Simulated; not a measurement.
Computed results, one entry a study. Some values are withheld and marked by numbers in brackets.

## W, the end x = 1 of the bcc Mo-W line (54 atoms): geometry optimisation

The cell holds 54 atoms: 54 W. Its edges and angles: a = 9.548 Å, b = 9.548 Å, c = 9.548 Å, α = 90.0°, β = 90.0°, γ = 90.0°. It derives from W. bcc Mo-W: 54 atoms, 54 of 54 Mo sites given to W at random, cell and internal coordinates interpolated linearly between the end members (Vegard's rule), displaced by a Gaussian of 0.02 Å. Lattice constants are starting values near those of PBE; then relaxed.

- method: Kohn-Sham DFT, PBE, PAW (set soft_2), plane waves (and 2 further levels or steps)
- program: unnamed code
- settings of one run: cutoff 420 eV, 2×2×2 k-mesh, Fermi-Dirac occupations, smearing width 0.1 eV, threads 6, repeats 1×1×1, PAW set soft 2
- cost: 6 runs, 82 s in all on 1 × NVIDIA H100 80GB HBM3 with 6 threads of AMD EPYC 7R13 (Zen 3), shared host (the runs of this entry)
- notes: The program’s warnings: near symmetry operations not taken and structure snapped to symmetry. 90 levels are partly filled, by over 2 % (on the run’s k-points), as in a metal. The host structure and its lattice constant were typed by rule, without a check against the phase diagram. No spin–orbit coupling is included, so levels derived from the heavy atoms are approximate.
- energy change in the relaxation: -8.922 meV/atom
- r.m.s. displacement: [1]
- largest displacement: 0.06 Å
- free energy per atom: -10384.8427 eV/atom
- density: 18.94 g/cm³
- pressure: 0.0008796 GPa
- r.m.s. force component: 0 eV/Å
- wall time of the 6 DFT runs: 82 s

**Relaxing HfO2, the end x = 0 of the monoclinic HfO2 with Si on Hf sites line (96 atoms)**

The cell holds 96 atoms: 32 Hf and 64 O. Its edges and angles: a = 10.322 Å, b = 10.424 Å, c = 10.704 Å, α = 90.0°, β = 99.7°, γ = 90.0°. It derives from HfO2 (monoclinic HfO2 with Si on Hf sites), repeated 2×2×2. monoclinic HfO2 with Si on Hf sites: 96 atoms, 0 of 32 Hf sites given to Si at random, cell and internal coordinates interpolated linearly between the end members (Vegard's rule), displaced by a Gaussian of 0.02 Å. Lattice constants are starting values near those of PBE; then relaxed.

| Item | Value |
| --- | --- |
| method | Kohn-Sham DFT, PBE, PAW (set soft_2), plane waves (and 2 further levels or steps) |
| program | unnamed code |
| settings of one run | cutoff 420 eV, 2×2×2 k-mesh, Fermi-Dirac occupations, smearing width 0.025 eV, threads 6, repeats 1×1×1, PAW set soft 2 |
| cost | 7 runs, 2.8 min in all on 1 × NVIDIA H100 80GB HBM3 with 6 threads of AMD EPYC 7R13 (Zen 3), shared host (the runs of this entry) |
| notes | The program’s warnings: near symmetry operation missed by atoms. Between filled and empty levels lie 4.04 eV (on the run’s k-points); a semilocal functional tends to put such gaps too low. The host structure and its lattice constant were typed by rule, without a check against the phase diagram. No spin–orbit coupling is included, so levels derived from the heavy atoms are approximate. |
| energy change in the relaxation | -12.27 meV/atom |
| r.m.s. displacement | 0.042 Å |
| largest displacement | 0.083 Å |
| free energy per atom | -5620.5600 eV/atom |
| density | 9.851 g/cm³ |
| pressure | 0.01229 GPa |
| r.m.s. force component | 0.0007 eV/Å |
| spacing of highest filled and lowest empty level | 4.04 eV |
| wall time of the 7 DFT runs | 2.8 min |

Relaxation lowers the energy by 12.3 meV/atom and moves atoms by 0.042 Å r.m.s.; the r.m.s. force component goes from 0.41 to 7.0e-4 eV/Å. Displacements are taken in the final cell, so they leave out its strain. By the final cutoffs no bond was broken or made. The cell grew by 1.4 % in volume.

**Question.** What are the withheld values?

[1] r.m.s. displacement (W, the end x = 1 of the bcc Mo-W line): 0.031 Å. Relaxation lowers the energy by 8.92 meV/atom and moves atoms by 0.031 Å r.m.s.; the r.m.s. force component goes from 0.35 to 0 eV/Å. Displacements are taken in the final cell, so they leave out its strain.

[Hosts, paths, dates, database ids (printed as entryN), source tags and the programs' standing remarks are cut or masked in the printed files.]
